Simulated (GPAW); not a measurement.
# Core-hole calculation of the Zr L₃ edge in ZrPbO3 (Pm-3m)

Aim: the near-edge shape at the Zr L₃ edge of ZrPbO3 (Pm-3m), and what the core hole does to it.

Program: GPAW 26.7.0. Level of theory: X-ray absorption from dipole matrix elements to empty bands, plane-wave PAW LDA, without spin-orbit coupling. Results are calculated unless marked as measured.

## (1) Set-up

It takes space group Pm-3m (No. 221, cubic). Conventional cell: a = 4.209 Å, b = 4.209 Å, c = 4.209 Å, α = 90.00°, β = 90.00°, γ = 90.00°. Nearest to Pb lie 12 O at 2.98 Å. Nearest to Zr lie 6 O at 2.10 Å. O has 2 Zr at 2.10 Å nearest. Farther neighbours and most contacts between anions are not listed.

As a file:

```cif
data_structure
_symmetry_space_group_name_H-M 'Pm-3m'
_symmetry_Int_Tables_number 221
_cell_length_a 4.2089
_cell_length_b 4.2089
_cell_length_c 4.2089
_cell_angle_alpha 90.000
_cell_angle_beta 90.000
_cell_angle_gamma 90.000
_cell_volume 74.56
loop_
_atom_site_label
_atom_site_type_symbol
_atom_site_symmetry_multiplicity
_atom_site_Wyckoff_symbol
_atom_site_fract_x
_atom_site_fract_y
_atom_site_fract_z
_atom_site_occupancy
Pb1 Pb 1 b 0.50000 0.50000 0.50000 1
Zr1 Zr 1 a 0.00000 0.00000 0.00000 1
O1 O 3 d 0.00000 0.50000 0.00000 1
```

## (2) The field without a hole

The ground state comes first: it tells whether the system has a gap, which decides how the excited electron is treated.

scf.py reads:

```python
import numpy as np
from ase import Atoms
from ase.parallel import parprint, paropen
from gpaw import GPAW, PW, FermiDirac, Mixer, MixerDif, setup_paths
from gpaw.test import gen
setup_paths.insert(0, '.')
gen('Zr', name='nch2p', xcname='LDA', corehole=(2, 1, 0), write_xml=True)
from gpaw.mpi import world
world.barrier()

atoms = Atoms('PbZrO3',
    cell=[[4.208933, 0, 0],
     [0, 4.208933, 0],
     [0, 0, 4.208933]],
    scaled_positions=[[0.5, 0.5, 0.5],
     [0, 0, 0],
     [0, 0.5, 0],
     [0, 0, 0.5],
     [0.5, 0, 0]],
    pbc=True)
atoms.calc = calc = GPAW(legacy_gpaw=True, mode=PW(500), xc='LDA', setups={1: 'nch2p'},
    kpts={'size': (6, 6, 6), 'gamma': True}, occupations=FermiDirac(0.05),
    charge=0, mixer=Mixer(0.1, 5, 50), maxiter=150,
    convergence={'density': 0.0001}, txt='scf.txt')
energy = atoms.get_potential_energy() + calc.get_reference_energy()
ef = calc.get_fermi_level()
out = dict(energy=energy, fermi=ef, forces=atoms.get_forces().tolist())
parprint(f'all-electron energy {energy:.4f} eV, Fermi level {ef:.4f} eV')
ev = np.array([[calc.get_eigenvalues(k, s) for k in range(len(calc.get_ibz_k_points()))] for s in range(calc.get_number_of_spins())])
out['homo'], out['lumo'], out['counts'] = ev[ev < ef].max(), ev[ev > ef].min(), sorted(set((ev < ef).sum((0, 2)).tolist()))
out['filled'] = (ev[:, 0] < ef).sum(1).tolist()
import json
with paropen('out.json', 'w') as f:
    json.dump(out, f)
```

The run is started by

```console
$ OMP_NUM_THREADS=1 mpirun -n 4 gpaw python scf.py
```

Numbers of over 12 decimals in the logs are rounded to 6 here.

Output:

```text
Input parameters:
  convergence: {density: 0.0001}
  kpts: {gamma: True,
         size: (6, 6, 6)}
  maxiter: 150
  mixer: {backend: pulay,
          beta: 0.1,
          method: separate,
          nmaxold: 5,
          weight: 50}
  mode: {ecut: 500.0,
         name: pw}
  occupations: {fixmagmom: False,
                name: fermi-dirac,
                width: 0.05}
  setups: {1: nch2p}

Initialize ...

[... PAW data sets ...]

Reference energy: -670841.220531  # eV

Spin-paired calculation

[... convergence settings ...]
Symmetries present (total): 48
  [... symmetry matrices ...]

216 k-points: 6 x 6 x 6 Monkhorst-Pack grid + [1/12,1/12,1/12]
20 k-points in the irreducible part of the Brillouin zone
       k-points in crystal coordinates                weights
   0:     0.00000000    0.00000000    0.00000000          1/216
   1:     0.16666667    0.00000000    0.00000000          6/216
   2:     0.16666667    0.16666667    0.00000000         12/216
   3:     0.16666667    0.16666667    0.16666667          8/216
   4:     0.33333333    0.00000000    0.00000000          6/216
   5:     0.33333333    0.16666667    0.00000000         24/216
   6:     0.33333333    0.16666667    0.16666667         24/216
   7:     0.33333333    0.33333333    0.00000000         12/216
   8:     0.33333333    0.33333333    0.16666667         24/216
   9:     0.33333333    0.33333333    0.33333333          8/216
          ...
  19:     0.50000000    0.50000000    0.50000000          1/216

Wave functions: Plane wave expansion
  Cutoff energy: 500.000 eV
  Number of coefficients (min, max): 1863, 1924
  Pulay-stress correction: 0.000000 eV/Ang^3 (de/decut=0.000000)
  Using FFTW library
  Wavefunction extrapolation:
    Improved wavefunction reuse through dual PAW basis

Occupation numbers: Fermi-Dirac:
  width: 0.0500  # eV

Eigensolver
   Davidson(niter=2)

Densities:
  Coarse grid: 24*24*24 grid
  Fine grid: 48*48*48 grid
  Total Charge: 0.000000

Density mixing:
  Method: separate
  Backend: pulay
  Linear mixing parameter: 0.1
  old densities: 5
  Width of damping distribution: 1.1
  Damping of long wavelength oscillations: 50

[... Hamiltonian set-up ...]
Number of atoms: 5
Number of atomic orbitals: 34
Number of bands in calculation: 31
Number of valence electrons: 44
Bands to converge: occupied

... initialized

Initializing position-dependent things.

Density initialized from atomic densities
Creating initial wave functions:
  31 bands from LCAO basis set

Positions:
   0 Pb     2.104467    2.104467    2.104467    ( 0.0000,  0.0000,  0.0000)
   1 Zr     0.000000    0.000000    0.000000    ( 0.0000,  0.0000,  0.0000)
   2 O      0.000000    2.104467    0.000000    ( 0.0000,  0.0000,  0.0000)
   3 O      0.000000    0.000000    2.104467    ( 0.0000,  0.0000,  0.0000)
   4 O      2.104467    0.000000    0.000000    ( 0.0000,  0.0000,  0.0000)

Unit cell:
           periodic     x           y           z      points  spacing
  1. axis:    yes    4.208933    0.000000    0.000000    24     0.1754
  2. axis:    yes    0.000000    4.208933    0.000000    24     0.1754
  3. axis:    yes    0.000000    0.000000    4.208933    24     0.1754

  Lengths:   4.208933   4.208933   4.208933
  Angles:   90.000000  90.000000  90.000000

Effective grid spacing dv^(1/3) = 0.1754

iter:   1   -47.881817
iter:   2   -44.619175   -0.68  -0.92
iter:   3   -41.916419   -0.38  -1.04
iter:   4   -41.933601   -1.75  -1.38
iter:   5   -41.683749   -1.57  -1.46
iter:   6   -41.663503   -2.06  -2.20
iter:   7   -41.660919   -2.65  -2.19
iter:   8   -41.655983c  -3.06  -2.54
iter:   9   -41.654214c  -3.93  -2.69
iter:  10   -41.654201c  -5.05  -3.36
iter:  11   -41.654186c  -6.21  -3.83
iter:  12   -41.654185c  -7.02  -3.90
iter:  13   -41.654186c  -6.94  -3.99
iter:  14   -41.654184c  -7.80c -4.46c

Converged after 14 iterations.

Dipole moment: (-0.000000, -0.000000, -0.000000) |e|*Ang

Energy contributions relative to reference atoms: (reference = -670841.220531)

Kinetic:        +19.537024
Potential:      -26.362754
External:        +0.000000
XC:             -34.929495
Entropy (-ST):   -0.000000
Local:           +0.101040
SIC:             +0.000000
--------------------------
Free energy:    -41.654184
Extrapolated:   -41.654184

Showing only first 2 kpts
 Kpt  Band  Eigenvalues  Occupancy
  0    20      4.95579    2.00000
  0    21      4.95579    2.00000
  0    22      8.92488    0.00000
  0    23      8.92488    0.00000

  1    20      4.89742    2.00000
  1    21      4.89742    2.00000
  1    22      8.93648    0.00000
  1    23      9.41313    0.00000

Fermi level: 6.54174

Gap: 2.146 eV
Transition (v -> c):
  (s=0, k=17, n=21, [0.50, 0.50, 0.17]) -> (s=0, k=10, n=22, [0.50, 0.00, 0.00])
Direct/indirect transitions are different
Direct gap: 2.277 eV
Transition at: (s=0, k=10, n=21, [0.50, 0.00, 0.00])

Forces in eV/Ang:
  0 Pb    0.00000    0.00000   -0.00000
  1 Zr    0.00000    0.00000    0.00000
  2 O    -0.00000    0.00000    0.00000
  3 O     0.00000    0.00000    0.00000
  4 O     0.00000   -0.00000   -0.00000
Scalar-relativistic atomic LDA calculation for Zr (Zirconium, Z=40)
Core hole in 2p state (2p occupation: 6.0)
750 radial gridpoints.
|------------------------------------------------|
|------------------------------------------------|
[... the atom generator's iteration count ...]

Energy contributions:
-------------------------
Kinetic:    +3692.184684
XC:          -109.895672
Potential:  -7175.878938
-------------------------
Total:      -3593.589926

state      eigenvalue         ekin         rmax
-----------------------------------------------
1s^2.0 :  -653.661707   829.420089        0.024
2s^2.0 :   -90.610504   166.395580        0.137
2p^6.0 :   -80.908895   160.899875        0.109
3s^2.0 :   -14.826304    42.796876        0.409
3p^6.0 :   -11.658983    39.519476        0.402
3d^10.0:    -6.429220    34.321747        0.347
4s^2.0 :    -2.002506     9.091316        1.075
4p^6.0 :    -1.194731     7.176022        1.177
4d^2.0 :    -0.137296     2.906499        1.609
5s^2.0 :    -0.168580     1.087128        3.117
5p^0.0 :    -0.056877     0.560356        4.132
-----------------------------------------------
(units: Bohr and Hartree)

Generating PAW setup
Kinetic energy of the core from tauc = 3686.888234
Cutoffs:
rc(s)=2.500
rc(p)=2.520
rc(d)=2.350
rc(vbar)=2.400
rc(comp)=2.370
rc(nct)=2.520

Kinetic energy of the core states: 3622.958664
Charge: 0.0
Core electrons: 28.0
Valence electrons: 12.0
Pseudo-core charge: 0.001348
Shape function alpha=1.780
Pseudo-electron charge 7.301481
state    eigenvalue         norm
--------------------------------
4s(2) :    -2.002506     0.557300
5s(2) :    -0.168580     0.971584
4p(6) :    -1.194731     0.435762
5p(0) :    -0.056877     0.975807
4d(2) :    -0.137296     0.813898
*d    :     0.862704
--------------------------------

Diagonalizing with gridspacing h=0.050

state   all-electron     PAW
-------------------------------
4s:      -2.002506    -2.003001
4p:      -1.194731    -1.195441
4d:      -0.137296    -0.137746
*f:                    0.063130
-------------------------------
all-electron energy -670882.8747 eV, Fermi level 6.5417 eV
```

Run time: 10 s. Hardware: 4 MPI ranks of Arm Neoverse V2, shared host; peak memory 0.2 GiB; 37 s of CPU time.

The mesh shows a gap of 2.15 eV, so the hole is first treated in a charged cell, without the excited electron.

## (3) Spectrum without a core hole, Zr atom 2

Without a hole the spectrum is the empty density of states of the right symmetry on the absorber, weighted by matrix elements. It needs only the small cell and serves as the baseline. The data set with a hole of occupation 0 only carries the core orbital.

The absorber has 6 O at 2.10 Å (octahedral, site symmetry m-3m).

xas.py reads:

```python
import numpy as np
from ase import Atoms
from ase.parallel import parprint, paropen
from gpaw import GPAW, PW, FermiDirac, Mixer, MixerDif, setup_paths
from gpaw.test import gen
setup_paths.insert(0, '.')
gen('Zr', name='nch2p', xcname='LDA', corehole=(2, 1, 0), write_xml=True)
from gpaw.mpi import world
world.barrier()

atoms = Atoms('PbZrO3',
    cell=[[4.208933, 0, 0],
     [0, 4.208933, 0],
     [0, 0, 4.208933]],
    scaled_positions=[[0.5, 0.5, 0.5],
     [0, 0, 0],
     [0, 0.5, 0],
     [0, 0, 0.5],
     [0.5, 0, 0]],
    pbc=True)
atoms.calc = calc = GPAW(legacy_gpaw=True, mode=PW(500), xc='LDA', setups={1: 'nch2p'},
    kpts={'size': (6, 6, 6), 'gamma': True}, occupations=FermiDirac(0.02),
    charge=0, mixer=Mixer(0.1, 5, 50), maxiter=150,
    convergence={'density': 0.0001}, txt='scf.txt')
energy = atoms.get_potential_energy() + calc.get_reference_energy()
ef = calc.get_fermi_level()
out = dict(energy=energy, fermi=ef, forces=atoms.get_forces().tolist())
parprint(f'all-electron energy {energy:.4f} eV, Fermi level {ef:.4f} eV')
ev = np.array([[calc.get_eigenvalues(k, s) for k in range(len(calc.get_ibz_k_points()))] for s in range(calc.get_number_of_spins())])
out['homo'], out['lumo'], out['counts'] = ev[ev < ef].max(), ev[ev > ef].min(), sorted(set((ev < ef).sum((0, 2)).tolist()))
out['filled'] = (ev[:, 0] < ef).sum(1).tolist()

from ase.units import Ha
from gpaw.xas import dipole_matrix_elements
nb = int(calc.get_number_of_electrons() / 2) + 53
top, nb = nb, nb + 8 + nb // 12
nscf = calc.fixed_density(kpts={'size': (5, 5, 5), 'gamma': True}, nbands=nb,
    convergence={'bands': top, 'eigenstates': 1e-5}, maxiter=60, txt='nscf.txt')
cell = atoms.cell.array
ops = [cell.T @ U.T @ np.linalg.inv(cell.T) for U in nscf.wfs.kd.symmetry.op_scc]
filled = [22]  # bands filled in the ground state, by spin
E = np.arange(-25, 34, 0.1)
fwhm = np.interp(E, [4, 25], [1.57, 3.5])
Y, X, zero, highest = 0, 0, 1e9, 1e9
for spin in range(nscf.get_number_of_spins()):
    wfs = nscf.wfs
    A = dipole_matrix_elements(wfs.setups[1])
    eps = np.zeros((wfs.kd.nibzkpts, nb))
    d = np.zeros((3, A.shape[1], wfs.kd.nibzkpts, nb), complex)
    for kpt in wfs.kpt_u:
        if kpt.s == spin and 1 in kpt.P_ani:
            eps[kpt.k] = kpt.eps_n * Ha
            d[:, :, kpt.k] = (kpt.weight * wfs.nspins / 2) ** 0.5 * np.inner(A, kpt.P_ani[1])
    world.sum(eps)
    world.sum(d)
    T = np.einsum('amkn,bmkn->abkn', d, d.conj()).real
    T = sum(np.einsum('ai,ijkn,bj->abkn', R, T, R) for R in ops) / len(ops)
    empty = np.ones_like(eps, bool) & (np.arange(nb) >= filled[spin])
    zero, highest = min(zero, eps[empty].min()), min(highest, eps[:, top - 1].min())
    lines = [(eps, T, empty)] if spin == 0 else lines + [(eps, T, empty)]
for eps, T, empty in lines:
    f = np.einsum('aakn->akn', T).reshape(3, -1)
    x = eps.ravel() - zero
    w = np.interp(x, E, fwhm) / 2.35482
    g = np.exp(-0.5 * ((E[:, None] - x) / w) ** 2) / (w * (2 * np.pi) ** 0.5)
    Y = Y + (f * empty.ravel()) @ g.T
    X = X + (f * ~empty.ravel()) @ g.T
out.update(E=E.round(2).tolist(), xas=Y.tolist(), xes=X.tolist(), zero=zero, valid=highest - zero, nk=len(eps), nb=nb)
for i in range(0, len(E), 10):
    parprint(f'{E[i]:7.2f}', *(f'{v:10.3e}' for v in Y[:, i]))
import json
with paropen('out.json', 'w') as f:
    json.dump(out, f)
```

The run is started by

```console
$ OMP_NUM_THREADS=1 mpirun -n 4 gpaw python xas.py
```

Output:

```text
Input parameters:
  convergence: {density: 0.0001}
  kpts: {gamma: True,
         size: (6, 6, 6)}
  maxiter: 150
  mixer: {backend: pulay,
          beta: 0.1,
          method: separate,
          nmaxold: 5,
          weight: 50}
  mode: {ecut: 500.0,
         name: pw}
  occupations: {fixmagmom: False,
                name: fermi-dirac,
                width: 0.02}
  setups: {1: nch2p}

Initialize ...

[...]
*d    :     0.862704
--------------------------------

Diagonalizing with gridspacing h=0.050

state   all-electron     PAW
-------------------------------
4s:      -2.002506    -2.003001
4p:      -1.194731    -1.195441
4d:      -0.137296    -0.137746
*f:                    0.063130
-------------------------------
all-electron energy -670882.8747 eV, Fermi level 5.9125 eV
[...]
32.00  8.799e-06  8.799e-06  8.799e-06
  33.00  9.243e-06  9.243e-06  9.243e-06
[key lines of the parts left out:]
Converged after 14 iterations.
Dipole moment: (-0.000000, -0.000000, -0.000000) |e|*Ang
Free energy:    -41.654184
Fermi level: 5.91251
```

Elapsed: 15 s, on 4 MPI ranks; peak memory 0.22 GiB; 59 s of CPU time.

The Zr L₃ spectrum, Zr atom 2, no core hole (energy from the lowest empty level; intensity scaled to a mean of 1 over the first 20 eV):

| E (eV) | intensity |
| --- | --- |
| -2.0 | 0.00 |
| -1.5 | 0.00 |
| -1.0 | 0.01 |
| -0.5 | 0.04 |
| 0.0 | 0.14 |
| 0.5 | 0.41 |
| 1.0 | 0.87 |
| 1.5 | 1.44 |
| 2.0 | 1.95 |
| 2.5 | 2.43 |
| 3.0 | 2.91 |
| 3.5 | 3.01 |
| 4.0 | 2.51 |
| 4.5 | 1.85 |
| 5.0 | 1.55 |
| 5.5 | 1.60 |
| 6.0 | 1.70 |
| 6.5 | 1.71 |
| 7.0 | 1.62 |
| 7.5 | 1.47 |
| 8.0 | 1.36 |
| 8.5 | 1.27 |
| 9.0 | 1.11 |
| 9.5 | 0.85 |
| 10.0 | 0.56 |
| 10.5 | 0.36 |
| 11.0 | 0.27 |
| 11.5 | 0.26 |
| 12.0 | 0.30 |
| 12.5 | 0.35 |
| 13.0 | 0.39 |
| 13.5 | 0.41 |
| 14.0 | 0.42 |
| 14.5 | 0.42 |
| 15.0 | 0.42 |
| 15.5 | 0.43 |
| 16.0 | 0.43 |
| 16.5 | 0.43 |
| 17.0 | 0.42 |
| 17.5 | 0.41 |
| 18.0 | 0.40 |
| 18.5 | 0.40 |
| 19.0 | 0.38 |
| 19.5 | 0.36 |
| 20.0 | 0.34 |
| 20.5 | 0.31 |
| 21.0 | 0.29 |
| 21.5 | 0.29 |
| 22.0 | 0.30 |
| 22.5 | 0.32 |
| 23.0 | 0.34 |
| 23.5 | 0.36 |
| 24.0 | 0.37 |
| 24.5 | 0.39 |
| 25.0 | 0.40 |
| 25.5 | 0.42 |
| 26.0 | 0.43 |
| 26.5 | 0.45 |
| 27.0 | 0.46 |
| 27.5 | 0.47 |
| 28.0 | 0.48 |
| 28.5 | 0.48 |
| 29.0 | 0.47 |
| 29.5 | 0.46 |
| 30.0 | 0.44 |
| 30.5 | 0.43 |
| 31.0 | 0.41 |
| 31.5 | 0.40 |
| 32.0 | 0.39 |

Main maxima below 30 eV (height): 3.4 eV (3.06), 6.4 eV (1.72), 16.0 eV (0.43) and 28.2 eV (0.48). At an L edge the dipole rule selects empty d (and weakly s) states on the absorber, and the strong line at the onset measures the empty part of its d band.

The same matrix elements for filled bands give the Zr L₃ emission of Zr atom 2 (ground-state approximation; energy from the lowest empty level, largest value 1):

| E (eV) | emission |
| --- | --- |
| -24.00 | 0.00 |
| -23.25 | 0.00 |
| -22.50 | 0.00 |
| -21.75 | 0.00 |
| -21.00 | 0.00 |
| -20.25 | 0.00 |
| -19.50 | 0.02 |
| -18.75 | 0.07 |
| -18.00 | 0.08 |
| -17.25 | 0.04 |
| -16.50 | 0.01 |
| -15.75 | 0.00 |
| -15.00 | 0.00 |
| -14.25 | 0.00 |
| -13.50 | 0.00 |
| -12.75 | 0.00 |
| -12.00 | 0.00 |
| -11.25 | 0.00 |
| -10.50 | 0.01 |
| -9.75 | 0.02 |
| -9.00 | 0.02 |
| -8.25 | 0.01 |
| -7.50 | 0.09 |
| -6.75 | 0.50 |
| -6.00 | 0.97 |
| -5.25 | 0.92 |
| -4.50 | 0.78 |
| -3.75 | 0.48 |
| -3.00 | 0.18 |
| -2.25 | 0.04 |
| -1.50 | 0.00 |
| -0.75 | 0.00 |
| 0.00 | 0.00 |
| 0.75 | 0.00 |
| 1.50 | 0.00 |
| 2.25 | 0.00 |
| 3.00 | 0.00 |

Emission maxima: -18.2 eV (0.08) and -5.8 eV (1.00).

## (4) Supercell without a hole, the energy reference

The photon energy needs a difference of total energies, so the cell and mesh of the coming hole run are first run without a hole.

scf.py, as its differences from that of step 2:

```diff
@@ -10,14 +10,29 @@
 
-atoms = Atoms('PbZrO3',
-    cell=[[4.208933, 0, 0],
-     [0, 4.208933, 0],
-     [0, 0, 4.208933]],
-    scaled_positions=[[0.5, 0.5, 0.5],
+atoms = Atoms('Pb4Zr4O12',
+    cell=[[4.208933, 4.208933, 4.208933],
+     [-4.208933, 4.208933, -4.208933],
+     [-4.208933, -4.208933, 4.208933]],
+    scaled_positions=[[0.5, 0, 0],
+     [0.5, 0.5, 0.5],
+     [0, 0, 0.5],
+     [0, 0.5, 0],
      [0, 0, 0],
-     [0, 0.5, 0],
-     [0, 0, 0.5],
-     [0.5, 0, 0]],
+     [0, 0.5, 0.5],
+     [0.5, 0, 0.5],
+     [0.5, 0.5, 0],
+     [0.25, 0.25, 0],
+     [0.25, 0.75, 0.5],
+     [0.75, 0.25, 0.5],
+     [0.75, 0.75, 0],
+     [0.25, 0, 0.25],
+     [0.25, 0.5, 0.75],
+     [0.75, 0, 0.75],
+     [0.75, 0.5, 0.25],
+     [0, 0.75, 0.75],
+     [0, 0.25, 0.25],
+     [0.5, 0.75, 0.25],
+     [0.5, 0.25, 0.75]],
     pbc=True)
-atoms.calc = calc = GPAW(legacy_gpaw=True, mode=PW(500), xc='LDA', setups={1: 'nch2p'},
-    kpts={'size': (6, 6, 6), 'gamma': True}, occupations=FermiDirac(0.05),
+atoms.calc = calc = GPAW(legacy_gpaw=True, mode=PW(500), xc='LDA', setups={4: 'nch2p'},
+    kpts={'size': (3, 3, 3), 'gamma': True}, occupations=FermiDirac(0.02),
     charge=0, mixer=Mixer(0.1, 5, 50), maxiter=150,
```

The run is started by

```console
$ OMP_NUM_THREADS=1 mpirun -n 4 gpaw python scf.py
```

Output:

```text
Input parameters:
  convergence: {density: 0.0001}
  kpts: {gamma: True,
         size: (3, 3, 3)}
  maxiter: 150
  mixer: {backend: pulay,
          beta: 0.1,
          method: separate,
          nmaxold: 5,
          weight: 50}
  mode: {ecut: 500.0,
         name: pw}
  occupations: {fixmagmom: False,
                name: fermi-dirac,
                width: 0.02}
  setups: {4: nch2p}

Initialize ...

[...]
5s(2) :    -0.168580     0.971584
4p(6) :    -1.194731     0.435762
5p(0) :    -0.056877     0.975807
4d(2) :    -0.137296     0.813898
*d    :     0.862704
--------------------------------

Diagonalizing with gridspacing h=0.050

state   all-electron     PAW
-------------------------------
4s:      -2.002506    -2.003001
4p:      -1.194731    -1.195441
4d:      -0.137296    -0.137746
*f:                    0.063130
-------------------------------
all-electron energy -2683531.5032 eV, Fermi level 5.9455 eV
[key lines of the parts left out:]
Converged after 21 iterations.
Dipole moment: (0.000000, 0.000000, 0.000000) |e|*Ang
Free energy:   -166.621058
Fermi level: 5.94548
```

Wall time 42 s (4 MPI ranks); peak memory 0.42 GiB.

Reference energy: -2683531.503 eV with the cores included.

[end of part 1 of 2]

[Banner, clock and machine lines of the logs are left out without a mark of their own.]

[Logs are printed without paths, hosts, clocks, repeated set-up lines and the standing remarks that a program may print on its own settings, such as how far it seeks lower states.]

[Hosts, paths, dates, database ids (printed as entryN), source tags and the programs' standing remarks are cut or masked in the printed files.]

[Lists of maxima count a maximum above −3 eV only where it reaches 4 % of the highest in the window and stands out from its surroundings by 2 % of it (1.5 % where it reaches 55 %); shoulders and weaker maxima are passed over, and of the rest the first, up to two pre-edge ones and the few strongest are named.]
